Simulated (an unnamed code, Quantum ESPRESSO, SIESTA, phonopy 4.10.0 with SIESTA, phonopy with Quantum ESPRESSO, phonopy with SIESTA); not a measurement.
# Li3TeCl (Pm-3m): converging finite-displacement phonons, part 3 of 3

Wanted: convergence of finite-displacement phonons of Li3TeCl (Pm-3m).

Quantum ESPRESSO 7.5; DFT PBEsol, plane waves, GBRV ultrasoft pseudopotentials (first level; the others are named where they enter).

So far, highest optical zone-centre mode (no LO-TO term) (cm⁻¹): step 5 (force constants by phonopy, Quantum ESPRESSO PBEsol (own cell)) 511; step 7 (from forces to phonons, energy shift 0.001 Ry) 534; step 10 (force constants by phonopy, energy shift 0.005 Ry) 538; step 13 (force constants by phonopy, energy shift 0.01 Ry) 536; step 16 (force constants by phonopy, energy shift 0.02 Ry) 512.

The structure was built from a prototype and need not be the compound's stable phase.

## (18) Forces on displaced atoms, energy shift 0.05 Ry

Level of this step: DFT PBEsol, numerical atomic orbitals (TZP), PseudoDojo norm-conserving pseudopotentials converted to PSML (SIESTA).

Contents of forces.py:

```python
import os
import numpy as np
from ase.io import read, write
from ase.units import Rydberg
from ase.calculators.siesta import Siesta
from ase.calculators.siesta.parameters import Species
from glob import glob

def calculator(label):
    return Siesta(label='siesta', directory=label, command='mpirun -n 4 siesta < PREFIX.fdf > PREFIX.out', xc='PBEsol', basis_set='TZP',
                  energy_shift=0.05 * Rydberg, mesh_cutoff=800 * Rydberg, spin='non-polarized', pseudo_path=os.path.abspath('pseudo'), symlink_pseudos=True,
                  species=[Species(symbol=e, basis_set='TZP', pseudopotential=e + '.psml') for e in ['Cl', 'Te', 'Li']],
                  fdf_arguments={'kgrid.MonkhorstPack': ['4 0 0 0.0', '0 4 0 0.0', '0 0 4 0.0'], 'SCF.DM.Tolerance': 1e-6, 'MaxSCFIterations': 200, 'SCF.MustConverge': True,
                                 'ElectronicTemperature': '0.01 eV', 'SCF.Mixer.Weight': 0.2, 'SCF.Mixer.History': 8, 'Diag.ParallelOverK': True, 'PAO.Polarization.NonPerturbative': True,
                                 'Grid.CellSampling': ['0.5 0.5 0.0', '0.5 0.0 0.5', '0.0 0.5 0.5']})

forces = []
for name in sorted(glob('POSCAR-*')):
    atoms = read(name, format='vasp')
    atoms.calc = calculator(name.replace('POSCAR', 'disp'))
    forces.append(atoms.get_forces())
    print(name, 'energy', round(atoms.get_potential_energy(), 6), 'eV  largest force', round(float(abs(forces[-1]).max()), 5), 'eV/A', flush=True)
np.save('forces.npy', np.array(forces))
```

Contents of POSCAR:

```
Cl Te Li
 1.0000000000000000
     5.1370454000000025    0.0000000000000000    0.0000000000000000
     0.0000000000000000    5.1370454000000025    0.0000000000000000
     0.0000000000000000    0.0000000000000000    5.1370454000000025
 Cl  Te  Li 
   1   1   3
Direct
  0.0000000000000000  0.0000000000000000  0.0000000000000000
  0.5000000000000000  0.5000000000000000  0.5000000000000000
  0.5000000000000000  0.5000000000000000  0.0000000000000000
  0.5000000000000000  0.0000000000000000  0.5000000000000000
  0.0000000000000000  0.5000000000000000  0.5000000000000000
```

Contents of displace.py:

```python
import phonopy
from phonopy.interface.calculator import read_crystal_structure, write_supercells_with_displacements

cell, info = read_crystal_structure('POSCAR', interface_mode='vasp')
ph = phonopy.Phonopy(cell, supercell_matrix=[1, 1, 1], primitive_matrix='P')
ph.generate_displacements(distance=0.02)
write_supercells_with_displacements('vasp', ph.supercell, ph.supercells_with_displacements)
ph.save('phonopy_disp.yaml')
print(len(ph.supercells_with_displacements), 'displaced supercells of', len(ph.supercell), 'atoms')
```

Started as:

```sh
$ python displace.py
$ python forces.py
```

Log:

```text
POSCAR-001 energy -3870.826054 eV  largest force 0.03301 eV/A
POSCAR-002 energy -3870.824441 eV  largest force 0.12921 eV/A
POSCAR-003 energy -3870.825293 eV  largest force 0.08454 eV/A
```

The largest force components lie between 0.033 and 0.13 eV/Å.

## (19) Force constants by phonopy, energy shift 0.05 Ry

Contents of phonons.py:

```python
import numpy as np
import phonopy

ph = phonopy.load('phonopy_disp.yaml', produce_fc=False, is_nac=False)
f = np.load('forces.npy')
ph.forces = f - f.mean(axis=1, keepdims=True)
ph.produce_force_constants()
ph.symmetrize_force_constants()
ph.run_qpoints([[0, 0, 0]])
print('THz', np.round(ph.qpoints.frequencies[0], 3))
ph.set_irreps([0, 0, 0], degeneracy_tolerance=0.05)
ph.show_irreps()
```

Started as:

```sh
$ python phonons.py
```

Log:

```text
THz [-8.349 -8.349 -8.349 -8.286 -8.286 -8.286 -0.     0.     0.     3.469
  3.469  3.469 14.828 14.828 14.828]

-------------------------------
  Irreducible representations
-------------------------------
q-point: [0. 0. 0.]
Point group: m-3m
Point group at q-point: m-3m

Original rotation matrices:

     1         2         3         4         5         6
 --------  --------  --------  --------  --------  --------
  1  0  0  -1  0  0   0 -1  0   0  1  0  -1  0  0   1  0  0
  0  1  0   0 -1  0   1  0  0  -1  0  0   0 -1  0   0  1  0
  0  0  1   0  0 -1   0  0  1   0  0 -1   0  0  1   0  0 -1

     7         8         9        10        11        12
 --------  --------  --------  --------  --------  --------
[...]
13        14        15        16        17        18
 --------  --------  --------  --------  --------  --------
[...]
37        38        39        40        41        42
[...]
43        44        45        46        47        48
[...]
Transformation matrix:

 1.000  0.000  0.000
 0.000  1.000  0.000
[...]
C2        sgd       C3        S6        C4        S4
[...]
C3        S6        C2        sgd       C3        S6
[...]
C4        S4        C3        S6        C4        S4
[...]
C3        S6        C2        sgd       C3        S6
 --------  --------  --------  --------  --------  --------
[...]
C2        sgd       C3        S6        C4        S4
 --------  --------  --------  --------  --------  --------
[...]
0  0 -1   0  0  1   0  0 -1   0  0  1   0  0 -1   0  0  1
  0 -1  0   0  1  0  -1  0  0   1  0  0   0  1  0   0 -1  0

Character table:

  1 (  -8.349): T1u
    ( 3,   0.0) ( 3, 180.0) ( 1,   0.0) ( 1, 180.0) ( 1, 180.0) ( 1,   0.0)
    ( 1,   0.0) ( 1, 180.0) ( 1, 180.0) ( 1,   0.0) ( 1, 180.0) ( 1,   0.0)
    ( 1, 180.0) ( 1,   0.0) ( 1, 180.0) ( 1,   0.0) ( 0,   0.0) ( 0,   0.0)
[...]
4 (  -8.286): T2u
[...]
7 (  -0.000): T1u
[...]
10 (   3.469): T1u
[...]
13 (  14.828): T1u
[...]
( 0,   0.0) ( 0,   0.0) ( 1, 180.0) ( 1,   0.0) ( 0,   0.0) ( 0,   0.0)
    ( 1, 180.0) ( 1,   0.0) ( 0,   0.0) ( 0,   0.0) ( 1,   0.0) ( 1, 180.0)
```

The highest optical mode goes from 511 cm⁻¹ in the first run to 495 cm⁻¹ in the same cell.

## (20) Side by side: Quantum ESPRESSO PBEsol GBRV ultrasoft 45 (own cell) and SIESTA PBEsol TZP, shift 0.05 Ry

Numbers from this step:

| Item | Value |
| --- | --- |
| root-mean-square difference | 80.11 cm⁻¹ |
| largest difference | 114.0 cm⁻¹ |

Optical modes, paired by symmetry label. Frequencies side by side, by row:

```tsv
q (reciprocal lattice)	mode	Quantum ESPRESSO PBEsol GBRV ultrasoft 45 (own cell) (cm⁻¹)	SIESTA PBEsol TZP, shift 0.05 Ry (cm⁻¹)
0 0 0	1	-175.6	-278.5
0 0 0	2	-175.6	-278.5
0 0 0	3	-175.6	-278.5
0 0 0	4	-162.4	-276.4
0 0 0	5	-162.4	-276.4
0 0 0	6	-162.4	-276.4
0 0 0	10	73.14	115.7
0 0 0	11	73.14	115.7
0 0 0	12	73.14	115.7
0 0 0	13	511.5	494.6
0 0 0	14	511.5	494.6
0 0 0	15	511.5	494.6
```

The largest difference on the solved modes is 114.0 cm⁻¹, 22 % of the first level's highest frequency, on a mode that goes from 162i to 276i cm⁻¹.

## (21) The ladder

Results are set side by side.

Optical modes at the zone centre, no LO-TO term. Levels:

```tsv
level	volume (Å³/atom)	highest (cm⁻¹)	median (cm⁻¹)	lowest optical (cm⁻¹)	imaginary modes
Quantum ESPRESSO PBEsol GBRV ultrasoft 45 (own cell)	27.11	511.5	-44.6	-175.6	6
SIESTA PBEsol TZP, shift 0.001 Ry	27.11	534.2	-42.5	-175.8	6
SIESTA PBEsol TZP, shift 0.005 Ry	27.11	538.2	-62.4	-200.6	6
SIESTA PBEsol TZP, shift 0.01 Ry	27.11	536.2	-67	-229.8	6
SIESTA PBEsol TZP, shift 0.02 Ry	27.11	512.3	-77.9	-271.7	6
SIESTA PBEsol TZP, shift 0.05 Ry	27.11	494.6	-80.3	-278.5	6
```

The highest mode spans 494.6 to 538.2 cm⁻¹ over the rows.

## (22) Summary of results

| Item | Value |
| --- | --- |
| space group after relaxation | Pm-3m |
| highest and lowest optical mode, Quantum ESPRESSO PBEsol GBRV ultrasoft 45 (own cell) | 512 and -176 cm⁻¹ |
| highest and lowest optical mode, SIESTA PBEsol TZP, shift 0.001 Ry | 534 and -176 cm⁻¹ |
| highest and lowest optical mode, SIESTA PBEsol TZP, shift 0.005 Ry | 538 and -201 cm⁻¹ |
| highest and lowest optical mode, SIESTA PBEsol TZP, shift 0.01 Ry | 536 and -230 cm⁻¹ |
| highest and lowest optical mode, SIESTA PBEsol TZP, shift 0.02 Ry | 512 and -272 cm⁻¹ |
| highest and lowest optical mode, SIESTA PBEsol TZP, shift 0.05 Ry | 495 and -278 cm⁻¹ |
| highest optical zone-centre mode (no LO-TO term) (first level) | 511.5 cm⁻¹ |

In words: No other member holds the modes within 5 cm⁻¹ of shift 0.001 Ry; the nearest moves one by 40.0 cm⁻¹, so the series doesn't show convergence. Against the plane-wave reference shift 0.001 Ry misses by 2.2 % of its highest frequency (root mean square), an offset that the series doesn't resolve (program, basis, potentials). With Quantum ESPRESSO PBEsol the optical modes of Li3TeCl at the zone centre run from 176i to 511 cm⁻¹, so the structure is a saddle point at this level. Without the LO-TO term the highest polar mode is the transverse one. Every level has imaginary modes at the zone centre, so this structure is a saddle point. All members share one cell. These are harmonic frequencies at zero temperature: anharmonic shifts and linewidths and thermal expansion are left out. Spin-orbit coupling is left out, which can matter for the heavy elements here. The unnamed code's run uses PAW files made for PBE under another functional. The structure is a hypothetical one, built on a prototype.

[Host names and launcher messages were left out of these logs when they were recorded.]

[Logs are printed without paths, hosts, clocks, repeated set-up lines and the standing remarks that a program may print on its own settings, such as how far it seeks lower states.]

[Hosts, paths, dates, database ids (printed as entryN), source tags and the programs' standing remarks are cut or masked in the printed files.]
